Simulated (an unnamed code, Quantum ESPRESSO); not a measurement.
```
! title: CoRe in the Bh ordering: electron–phonon coupling with Quantum ESPRESSO
! method: DFT PBEsol, scalar-relativistic, plane waves, PAW (and 1 further level or step)
! program: the unnamed code and Quantum ESPRESSO 7.5
! settings of one run: cutoff 420 eV, 8×8×4 k-mesh, Methfessel-Paxton occupations, smearing width 0.2 eV, 12×12×8 scattering mesh, electron occupations off, 2×2×2 q-mesh
! notes: The structure was built from a prototype and need not be the compound’s stable phase. The program’s warnings: phonon interpolation lacks quadrupole term. The resistivity is not converged: the component that moves most changes by 31 % between the two finest meshes at 300 K. No spin–orbit coupling, which matters for Re. The structure is a hand-built model. In the run quoted no mode is imaginary at the wavevectors of the 2×2×2 mesh; wavevectors off that mesh are interpolated. Only scattering by harmonic phonons counts; impurities, grain boundaries and thermal expansion are left out. The structure was built by hand as an ordered model, and its stability against other phases was not tested.
! run: PBEsol, q 2×2×2, k 8×8×4, scattering 12×12×8 (Methfessel–Paxton smearing of 0.2 eV)
! coupling constant λ: 0.512
! log mean phonon energy ħω_log: 17.5 meV
! states at the Fermi level: 1.12 states/eV/spin/cell
! resistivity at 300 K: 15.0, 15.0, 18.5 μΩ cm (xx, yy, zz)
! Drude plasma energy: 6.72, 6.72, 5.87 eV (xx, yy, zz)
! resistivity times mean free path: 5.40, 5.40, 6.00 × 10⁻¹⁶ Ω m² (xx, yy, zz)
! Hall coefficient at 300 K: 0.92, 0.92, 9.1 (field along x, y, z) × 10⁻¹¹ m³/C
! change between its two finest scattering meshes: λ 12 %, resistivity at 300 K 31 %
! time of that run: 56 s
! coupling λ by Gaussian sums at 0.2 eV, Quantum ESPRESSO, GBRV, cutoff 707 eV, q 2×2×2, k 10×10×6: 0.358
CELL_PARAMETERS angstrom
2.64611 0.00000 0.00000
-1.32305 2.29160 0.00000
0.00000 0.00000 4.09440
ATOMIC_POSITIONS crystal
Co 0.33333 0.66667 0.25000
Re 0.66667 0.33333 0.75000
```

Wall times in the study that this comes from, which may hold more runs than are used here (CoRe, 2 atoms), on shared hosts:

| program | run | level | k-mesh | cutoff | q-mesh | dense mesh | hardware | wall time |
| --- | --- | --- | --- | --- | --- | --- | --- | --- |
| unnamed code | SCF | PBEsol, spin-polarised | 9×9×4 | 420 eV | – | – | 4 threads of Arm Neoverse V2 | 2.6 s |
| unnamed code | cell relaxation | PBEsol, spin-polarised | 9×9×6 | 420 eV | – | – | 4 threads of Arm Neoverse V2 | 9.8 s |
| unnamed code | cell relaxation | PBEsol, spin-polarised | 12×12×8 | 420 eV | – | – | 4 threads of Arm Neoverse V2 | 14 s |
| unnamed code | cell relaxation | PBEsol | 12×12×8 | 420 eV | – | – | 4 threads of Arm Neoverse V2 | 4.2 s |
| unnamed code | DFPT phonons and electron-phonon coupling | PBEsol | 8×8×4 | 420 eV | 2×2×2 | 12×12×8 | 4 threads of Arm Neoverse V2 | 56 s |

Each time is that of one step. Some steps read the files of earlier runs, which need not all be listed here.

[Logs are printed without paths, hosts, clocks, repeated set-up lines and the standing remarks that a program may print on its own settings, such as how far it seeks lower states.]

[Hosts, paths, dates, database ids (printed as entryN), source tags and the programs' standing remarks are cut or masked in the printed files.]
